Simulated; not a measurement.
# Stack of honeycomb BAs under 2H-MoSe2, shifted by two thirds of the diagonal in a perpendicular field, part 2 of 2

Wanted: the out-of-plane response of the stack of honeycomb BAs under 2H-MoSe2, shifted by two thirds of the diagonal. A positive field points along +c.

Plane-wave DFT, PBE-D3(BJ), built-in PAW.

So far. Step 2 (Relaxation): The lattice constant a goes from 3.355 to 3.331 Å.

### Step 3. Single point, field 0, start network

A sawtooth potential applies the field, turning back in the middle of the vacuum. With the dipole correction the typed value is the field outside the slab. The induced dipole is small, so the SCF threshold is tight.

The cell differs from the one that the last finished run ended in (c 44.181 → 24.609 Å).

input.yaml

```yaml
crystal:
  lattice:
    - [3.330646755, 0.0, 0.0]
    - [-1.6653233775, 2.8844247009, 0.0]
    - [0.0, 0.0, 24.6091361141]
  atoms:
    - { symbol: As, position: [0.6666666667, 0.3333333333, 0.3668367276] }
    - { symbol: B, position: [0.3333333333, 0.6666666667, 0.3657178358] }
    - { symbol: Se, position: [0.0, 0.0, 0.4995594042] }
    - { symbol: Mo, position: [0.6666666667, 0.3333333333, 0.5669355168] }
    - { symbol: Se, position: [0.0, 0.0, 0.6342821642] }
kpoints:
  mp_grid: { grid: [18, 18, 1] }
  band_path:
    path: [[0, 0, 0], [0.5, 0, 0], [0.33333333, 0.33333333, 0], [0, 0, 0]]
    npoints: 16
hamiltonian:
  xc: pbe
  dispersion: d3bj
scf:
  occupations: { method: fermi_dirac, width: 0.02585 }
  convergence: { dr2_threshold: 1.0e-10 }
efield:
  axis: 3
  dipole_correction: true
  ramp_position: 0.97
  ramp_width: 0.06
  amplitude: 0
output:
  dos: { projected: true, e_range: [-6, 5] }
  write_potential: true
  write_density: true
  volumetric_format: npy
  elf: true
```

Launch:

```console
$ dft run input.yaml --threads 2 --pin off --max-ram 4096MiB --backend cpu --events-out ev --progress --plain --runs-dir out
```

Numbers of over 12 decimals in the logs are rounded to 6 here.

Log:

```text
[...]
Crystal: 5 atoms, lattice volume = 236.420 Å³
Basis set: ecut = 420 eV, 4691 PW (Γ)
Bands: 39, of which v1, the nominal top of the filled ones, is band 32 counted from 1 (31 counted from 0)
Symmetry: 6 space group operations
[...]
k-points: 37 of 324 (time reversal used)
[...]
SCF iter   1: F=—  HF=-20909.089149 eV  |F-HF|=—  |Δ(HF+E_count)|=         —  Δρ=3.05e-3  dr2=6.68e-2  ethr=1.77e-3  p=-0.001 e·Å  D=-9.52e-4 V/Å  ΔV_dip=0.02 eV  dr2_dipole=6.22e-3  V_vac-E_F(+/−)=4.60/4.57 eV  ⟨swp⟩=9.7  Hψ=6450  notcnv=0
efield: sawtooth ramp at fractional position 0.9700 (set: `efield.ramp_position`, or a place that a band, a saddle search or an elastic batch's reference lends), width 0.0600; the density the first Hamiltonian is built on has a dipole p = -0.001 e·Å; the dipole correction subtracts the counter field D = -9.52e-4 V/Å, which shifts the + side's vacuum level by +0.02 eV against the − side's; the planar-averaged density in the ramp window peaks in size at 3.9e-5 e/Å³
[...]
SCF iter   2: F=—  HF=-20909.094894 eV  |F-HF|=—  |Δ(HF+E_count)|=   5.74e-3  Δρ=2.26e-3  dr2=7.32e-2  ethr=1.04e-4  p=-0.024 e·Å  D=-1.82e-2 V/Å  ΔV_dip=0.45 eV  dr2_dipole=1.74e-2  V_vac-E_F(+/−)=5.05/4.60 eV  ⟨swp⟩=3.3  Hψ=2450  notcnv=0  defer=62
[...]
SCF iter  11: F=-20909.090078 eV  HF=-20909.090078 eV  |F-HF|=1.35e-10  |Δ(HF+E_count)|=  4.80e-10  Δρ=9.31e-8  dr2=2.18e-11  ethr=1.00e-12  p=-0.011 e·Å  D=-8.32e-3 V/Å  ΔV_dip=0.20 eV  dr2_dipole=1.19e-12  V_vac-E_F(+/−)=4.78/4.58 eV  ⟨swp⟩=10.9  Hψ=5102  notcnv=0
SCF 1 converged in 11 iterations: F = -20909.090078 eV  dr2 = 2.18e-11
[...]
NSCF: frozen V_eff on 49 k-points
efield: sawtooth ramp at fractional position 0.9700 (kept from the solve that this one continues, or follows in the run), width 0.0600; the density the first Hamiltonian is built on has a dipole p = -0.011 e·Å; the dipole correction subtracts the counter field D = -8.32e-3 V/Å, which shifts the + side's vacuum level by +0.20 eV against the − side's; the planar-averaged density in the ramp window peaks in size at 1.6e-5 e/Å³
[...]
SCF converged after 11 iterations
Free energy (F): -20909.090078 eV
[...]
Internal energy: -20909.090078 eV  (E = F + TS)
E sigma→0 (E₀):  -20909.090078 eV
Entropy (-TS):   -0.000000 eV (-0.000 meV/atom)
Fermi energy:    1.564072 eV
Dipole field:    D = -0.008323 V/Å  (p = -0.010874 e·Å, saw-weighted, corrected)
Work function:   Φ+ = 4.7803 eV   Φ− = 4.5754 eV
Levels:          The Fermi level and band energies are counted from a zero that moves with the ramp; work functions are not
[...]
--- Band table (eV; the first three rows and the last of 37) ---
  k-point 0: bands = [... 28 lower, -0.2396, -0.2081, -0.2081, 0.8869, 3.7848, 3.7848, 4.0362, 4.0362, ... 3 higher]
  k-point 1: bands = [... 28 lower, -0.3444, -0.2764, -0.0457, 0.8677, 3.6546, 3.8434, 3.8503, 3.9740, ... 3 higher]
  k-point 2: bands = [... 28 lower, -0.6163, -0.4632, 0.1002, 0.7930, 3.4110, 3.4541, 3.7963, 4.0312, ... 3 higher]
  k-point 36: bands = [... 28 lower, -1.9421, -1.1116, 0.9512, 1.2304, 1.8977, 2.4004, 3.7116, 3.9803, ... 3 higher]
```

Run time: 31 s. Hardware: 2 threads of Arm Neoverse V1, shared host; peak memory 0.7 GiB; 61 s of CPU time.

In the SCF lines HF is the Harris–Foulkes energy and dr2 the Hartree energy of the density residual, in eV; the loop may stop once dr2 is under the threshold and the program's other checks hold. Hψ counts applications of the Hamiltonian.

Numbers from this step:

```
dipole along the normal            : -0.01087 e·Å
gap along the path                 : 0.6673 eV
smallest direct gap along the path : 0.6673 eV
step between the vacuum levels     : 0.2048 eV
ionisation energy, upper face      : 5.114 eV
electron affinity, upper face      : 4.447 eV
ionisation energy, lower face      : 4.909 eV
gap, the smaller of path and mesh  : 0.6673 eV
```

Running mean over a fixed 2.6 Å (it still follows the layers) of the planar mean; the ramp of the sawtooth is left out. Table of electron's electrostatic potential energy less the Fermi level by z:

| z (Å) | electron's electrostatic potential energy less the Fermi level (eV) |
| --- | --- |
| 3.5 | 4.58 |
| 4.0 | 4.58 |
| 4.5 | 4.57 |
| 5.0 | 4.57 |
| 5.5 | 4.56 |
| 6.0 | 4.51 |
| 6.5 | 4.29 |
| 7.0 | 3.40 |
| 7.5 | 1.05 |
| 8.0 | -1.85 |
| 8.5 | -3.95 |
| 9.0 | -4.56 |
| 9.5 | -4.09 |
| 10.0 | -2.29 |
| 10.5 | -0.467 |
| 11.0 | 0.155 |
| 11.5 | -0.737 |
| 12.0 | -2.56 |
| 12.5 | -5.63 |
| 13.0 | -8.74 |
| 13.5 | -9.74 |
| 14.0 | -9.83 |
| 14.5 | -9.68 |
| 15.0 | -8.26 |
| 15.5 | -4.90 |
| 16.0 | -2.01 |
| 16.5 | -0.00483 |
| 17.0 | 1.90 |
| 17.5 | 3.62 |
| 18.0 | 4.51 |
| 18.5 | 4.72 |
| 19.0 | 4.77 |
| 19.5 | 4.78 |
| 20.0 | 4.78 |
| 20.5 | 4.78 |
| 21.0 | 4.78 |
| 21.5 | 4.78 |

The density of states has structure finer than the step of the table below, so its rows give means over 0.25 eV, whole bins alone (the curve runs from -6 to 2.33 eV). Peaks (eV: height): -4.400: 14.8, -4.260: 9.88, -2.830: 8.73, -2.470: 8.81, -2.280: 9.35, 1.280: 13.5, 1.580: 12.2.

Density of states against energy, zero at the Fermi level of the run, which the smearing sets inside the gap; means over each step:

| energy (eV) | density of states (states/eV a cell) |
| --- | --- |
| -5.75 | 2.39 |
| -5.50 | 3.80 |
| -5.25 | 4.49 |
| -5.00 | 1.86 |
| -4.75 | 1.58 |
| -4.50 | 4.26 |
| -4.25 | 6.17 |
| -4.00 | 2.86 |
| -3.75 | 2.91 |
| -3.50 | 4.27 |
| -3.25 | 3.53 |
| -3.00 | 2.21 |
| -2.75 | 4.10 |
| -2.50 | 5.04 |
| -2.25 | 4.63 |
| -2.00 | 2.24 |
| -1.75 | 3.65 |
| -1.50 | 3.95 |
| -1.25 | 4.22 |
| -1.00 | 2.89 |
| -0.75 | 1.73 |
| -0.50 | 0.270 |
| -0.25 | 0.00609 |
| 0.00 | 0 |
| 0.25 | 0.00415 |
| 0.50 | 0.175 |
| 0.75 | 0.363 |
| 1.00 | 1.47 |
| 1.25 | 6.22 |
| 1.50 | 4.89 |
| 1.75 | 4.41 |
| 2.00 | 3.94 |

Projected DOS per atom over height of the atomic layer and energy from the Fermi level. Layers: BAs Se Mo Se from below.

Ten even steps from '0' (0.00 states/eV) to '9' (3.33 states/eV), each cell a mean:
```
0241
0272
0292
1030
0000
0000
0000
0000
0040
1161
1313
0122
1444
1231
1121
1333
1111
2444
1101
1111
0333
0111
```
Columns: height of the atomic layer (Å) from 9.01 to 15.6 (not evenly spaced); rows upwards: energy from the Fermi level (eV) from -5.96 to 2.32.

Electronic bands along the path, in eV, zero at the Fermi level of the run, which the smearing sets inside the gap:

| point | band 29 | band 30 | band 31 | band 32 | band 33 | band 34 | band 35 | band 36 |
| --- | --- | --- | --- | --- | --- | --- | --- | --- |
| Γ | -1.80 | -1.77 | -1.77 | -0.68 | 2.22 | 2.22 | 2.47 | 2.47 |
| halfway | -2.69 | -2.04 | -1.77 | -1.31 | 1.34 | 1.64 | 1.98 | 3.02 |
| M | -2.48 | -1.45 | -1.31 | -1.28 | 1.16 | 1.26 | 1.72 | 2.36 |
| halfway | -2.86 | -2.47 | -1.12 | -0.83 | 0.92 | 1.23 | 2.01 | 2.57 |
| K | -3.51 | -2.68 | -0.61 | -0.33 | 0.33 | 0.84 | 2.15 | 2.42 |
| halfway | -2.86 | -2.32 | -1.51 | -1.29 | 1.13 | 1.59 | 1.76 | 3.20 |
| Γ | -1.80 | -1.77 | -1.77 | -0.68 | 2.22 | 2.22 | 2.47 | 2.47 |

ELF in the ca plane at fractional y = 0.333, with atoms of As and Mo within 0.2 Å of it. It is the smooth field of the valence electrons, not physical close to the nuclei.

Values, 5 rows by 16 columns, each cell a mean:
```
0.00 0.00 0.00 0.02 0.25 0.61 0.55 0.55 0.11 0.36 0.36 0.55 0.36 0.34 0.10 0.01
0.00 0.00 0.00 0.03 0.37 0.63 0.23 0.59 0.10 0.14 0.43 0.60 0.34 0.11 0.01 0.00
0.00 0.00 0.00 0.02 0.25 0.62 0.54 0.56 0.10 0.34 0.35 0.56 0.35 0.32 0.08 0.01
0.00 0.00 0.00 0.00 0.08 0.41 0.61 0.33 0.26 0.68 0.51 0.25 0.58 0.68 0.38 0.04
0.00 0.00 0.00 0.00 0.07 0.40 0.60 0.32 0.27 0.68 0.52 0.25 0.58 0.68 0.40 0.05
```
Columns run along c (16.0 Å, from fractional 0.11 to 0.76 of the cell), rows up along a (3.3 Å). Atoms in or near the plane, at fractional coordinates: As at (0.37, 0.67), Mo at (0.57, 0.67).

Valence density in the ca plane at fractional y = 0.333, with atoms of As and Mo within 0.2 Å of it. It is the smooth field of the valence electrons, not physical close to the nuclei.

Ten steps, logarithmic in the rise over the least value, from '0' (0 e/Å³) to '9' (26 e/Å³), each cell a mean:
```
00000000000000000001123321000011112343211100
00000000000000000001357631000001124665311000
00000000000000000001489841000000135676411000
00000000000000000001379741000000125666311000
00000000000000000001245421000001123554211100
00000000000000000000122210000011112222111110
00000000000000000000111110000112211111122210
00000000000000000000111110000122211111122210
00000000000000000000112110000112211111122110
```
Columns run along c (16.0 Å, from fractional 0.04 to 0.69 of the cell), rows up along a (3.3 Å). Atoms in or near the plane, at fractional coordinates: As at (0.37, 0.67), Mo at (0.57, 0.67).

Electrostatic potential energy in the ca plane at fractional y = 0.333, with atoms of As and Mo within 0.2 Å of it. With pseudopotentials it is smooth inside the atoms' cores, unlike the true potential.

Ten even steps from '0' (-41 eV) to '9' (6 eV), each cell a mean:
```
99999999999999986556899999888632478889999999
99999999999999965885799999997200047999999999
99999999999999867996689999986100027999999999
99999999999999866996699999996100027999999999
99999999999999975665899999988510158999999999
99999999999999997678999998888765688889999999
99999999999999998888999998778888888778999999
99999999999999998889999997668899987668999999
99999999999999998888999998778887888778999999
```
Columns run along c (16.0 Å, from fractional 0.11 to 0.76 of the cell; values clipped at the 3rd and 97th percentile), rows up along a (3.3 Å). Atoms in or near the plane, at fractional coordinates: As at (0.37, 0.67), Mo at (0.57, 0.67).

The gap is 0.67 eV, with the valence edge 5.11 eV and the conduction edge 4.45 eV under the upper vacuum level.

### Step 4. Atoms held, field 0.1 V/Å

Changes to input.yaml since step 3:

```diff
@@ -25,7 +25,6 @@
   dipole_correction: true
-  ramp_position: 0.97
-  ramp_width: 0.06
-  amplitude: 0
+  ramp_position: 0.9553
+  ramp_width: 0.0909
+  amplitude: 0.1
 output:
-  dos: { projected: true, e_range: [-6, 5] }
   write_potential: true
@@ -33,2 +32 @@
   volumetric_format: npy
-  elf: true
```

Log:

```text
[...]
Crystal: 5 atoms, lattice volume = 236.420 Å³
Basis set: ecut = 420 eV, 4691 PW (Γ)
Bands: 39, of which v1, the nominal top of the filled ones, is band 32 counted from 1 (31 counted from 0)
Symmetry: 6 space group operations
[...]
k-points: 37 of 324 (time reversal used)
[...]
k-point 0: bands = [... 28 lower, -0.2888, -0.1887, -0.1887, 0.9057, 3.8044, 3.8044, 4.0577, 4.0577, ... 3 higher]
  k-point 1: bands = [... 28 lower, -0.3930, -0.2576, -0.0247, 0.8863, 3.6739, 3.8654, 3.8689, 3.9965, ... 3 higher]
  k-point 2: bands = [... 28 lower, -0.6651, -0.4441, 0.1220, 0.8114, 3.4299, 3.4772, 3.8160, 4.0527, ... 3 higher]
  k-point 36: bands = [... 28 lower, -1.9214, -1.0895, 0.9689, 1.1799, 1.8516, 2.4201, 3.7298, 4.0001, ... 3 higher]
[key lines of the parts left out:]
SCF converged after 15 iterations
Free energy (F): -20909.091227 eV
Fermi energy:    1.515818 eV
Dipole field:    D = 0.025906 V/Å  (p = 0.033847 e·Å, saw-weighted, corrected)
```

The job ended after 36 s (2 threads; peak memory 0.69 GiB; 70 s of CPU time).

The dipole is 0.0338 e·Å, 0.0447 e·Å from its value without field, and the gap 0.672 eV.

### Step 5. Atoms held, field -0.1 V/Å

Changes to input.yaml since step 4:

```diff
@@ -27,3 +27,3 @@
   ramp_width: 0.0909
-  amplitude: 0.1
+  amplitude: -0.1
 output:
```

Log:

```text
[...]
Crystal: 5 atoms, lattice volume = 236.420 Å³
Basis set: ecut = 420 eV, 4691 PW (Γ)
Bands: 39, of which v1, the nominal top of the filled ones, is band 32 counted from 1 (31 counted from 0)
Symmetry: 6 space group operations
[...]
k-points: 37 of 324 (time reversal used)
[...]
k-point 0: bands = [... 28 lower, -0.2316, -0.1885, -0.1885, 0.8672, 3.7639, 3.7639, 4.0136, 4.0136, ... 3 higher]
  k-point 1: bands = [... 28 lower, -0.3109, -0.2824, -0.0680, 0.8481, 3.6336, 3.8202, 3.8300, 3.9507, ... 3 higher]
  k-point 2: bands = [... 28 lower, -0.5704, -0.4818, 0.0770, 0.7737, 3.3881, 3.4321, 3.7752, 4.0087, ... 3 higher]
  k-point 36: bands = [... 28 lower, -1.9640, -1.1347, 0.9320, 1.2798, 1.9427, 2.3795, 3.6925, 3.9592, ... 3 higher]
[key lines of the parts left out:]
SCF converged after 15 iterations
Free energy (F): -20909.093401 eV
Fermi energy:    1.611282 eV
Dipole field:    D = -0.042543 V/Å  (p = -0.055584 e·Å, saw-weighted, corrected)
```

The job ended after 35 s (2 threads; peak memory 0.69 GiB; 69 s of CPU time).

The dipole is -0.0556 e·Å, -0.0447 e·Å from its value without field, and the gap 0.663 eV.

### Step 6. Response, atoms held

This step: plane-wave DFT, PBE-D3(BJ), built-in PAW; response to a field along the normal, atoms held.

The dipoles give the slope, and the difference of two potentials shows where the field is screened.

This step gave:

| Quantity | Value |
| --- | --- |
| equivalent conductor thickness p/(ε₀AE) | 8.422 Å |
| distance between the outer atoms | 6.609 Å |

Table of dipole of the cell by applied field:

| applied field (V/Å) | dipole of the cell (e·Å) |
| --- | --- |
| -0.1000 | -0.0556 |
| 0.0000 | -0.0109 |
| 0.1000 | 0.0338 |

Local field over the applied field, running mean. From the potentials at -0.1 and 0.1 V/Å; running mean over 2.8 Å. Local field over applied field against z:

z (Å), local field over applied field and a bar:
```
      4.5      0.997 ##############################
      5.0      0.992 ##############################
      5.5      0.976 #############################
      6.0      0.936 ############################
      6.5      0.848 #########################
      7.0      0.704 #####################
      7.5      0.539 ################
      8.0      0.381 ###########
      8.5      0.241 #######
      9.0      0.160 ####
      9.5      0.158 ####
     10.0      0.197 #####
     10.5      0.218 ######
     11.0      0.220 ######
     11.5      0.201 #####
     12.0      0.151 ####
     12.5      0.093 ##
     13.0      0.054 #
     13.5      0.035 
     14.0      0.030 
     14.5      0.042 
     15.0      0.073 #
     15.5      0.143 ###
     16.0      0.262 #######
     16.5      0.418 ############
     17.0      0.581 #################
     17.5      0.736 ######################
     18.0      0.864 ##########################
     18.5      0.942 ############################
     19.0      0.978 #############################
     19.5      0.992 ##############################
     20.0      0.997 ##############################
     20.5      0.999 ##############################
```

Electrons, planar mean, per unit field. Induced electron density against z:

| z (Å) | induced electron density (e/Å³ per V/Å) |
| --- | --- |
| 4.5 | 8.4e-6 |
| 5.0 | 2.8e-5 |
| 5.5 | 8.9e-5 |
| 6.0 | 2.6e-4 |
| 6.5 | 7.1e-4 |
| 7.0 | 0.00172 |
| 7.5 | 0.00332 |
| 8.0 | 0.00366 |
| 8.5 | 6.3e-4 |
| 9.0 | -1.7e-4 |
| 9.5 | -1.6e-4 |
| 10.0 | -0.00209 |
| 10.5 | -0.00127 |
| 11.0 | 8.7e-4 |
| 11.5 | 0.00183 |
| 12.0 | 9.3e-4 |
| 12.5 | 4.8e-4 |
| 13.0 | -5.8e-5 |
| 13.5 | -2.1e-4 |
| 14.0 | -2.1e-4 |
| 14.5 | 5.4e-4 |
| 15.0 | -2.0e-4 |
| 15.5 | -7.7e-4 |
| 16.0 | -0.00120 |
| 16.5 | -0.00327 |
| 17.0 | -0.00297 |
| 17.5 | -0.00150 |
| 18.0 | -6.2e-4 |
| 18.5 | -2.4e-4 |
| 19.0 | -8.5e-5 |
| 19.5 | -2.9e-5 |
| 20.0 | -9.8e-6 |
| 20.5 | -3.2e-6 |

The smaller of the gaps on the path and on the k-mesh, counted as 0 under 0.03 eV. The gap by applied field:

| applied field (V/Å) | gap (eV) |
| --- | --- |
| -0.1000 | 0.663 |
| 0.0000 | 0.667 |
| 0.1000 | 0.672 |

By hand: between -0.1 and 0.1 V/Å the dipole changes by 0.08943 e·Å, a slope of 0.4472 e·Å²/V. A perfect conductor of thickness t has p = ε₀AEt, so t = 180.95 × 0.4472 / 9.607 = 8.42 Å (e/ε₀ = 180.95 V·Å, A in Å²).

The induced dipole is that of a conductor 8.42 Å thick.

### Step 7. Results

| Property | Result |
| --- | --- |
| gap without field | 0.667 eV |
| ionisation energy, upper face | 5.11 eV |
| electron affinity, upper face | 4.45 eV |
| step between the vacuum levels | 0.205 eV |
| equivalent conductor thickness, atoms held | 8.42 Å |

In words: The induced dipole equals that of a perfect conductor 8.42 Å thick, while the outer atoms lie 6.61 Å apart; an out-of-plane ε follows only once a thickness t is chosen, by 1 − 1/ε = 8.42 Å / t. The two faces differ: the vacuum level above lies 0.20 eV higher than the one below. The gap stays within 0.01 eV of 0.67 eV over the fields run, up to 0.1 V/Å in size. Semilocal functionals give gaps that are too small, and excitons are not included. Spin-orbit coupling is left out, which matters for the bands of elements this heavy.

[Logs are printed without paths, hosts, clocks, repeated set-up lines and the standing remarks that a program may print on its own settings, such as how far it seeks lower states.]

[Hosts, paths, dates, database ids (printed as entryN), source tags and the programs' standing remarks are cut or masked in the printed files.]

[Maps of the electrostatic potential energy from the program leave out the sawtooth potential of an applied field or a dipole correction, so their vacuum need not be flat; planar profiles and work functions include it.]
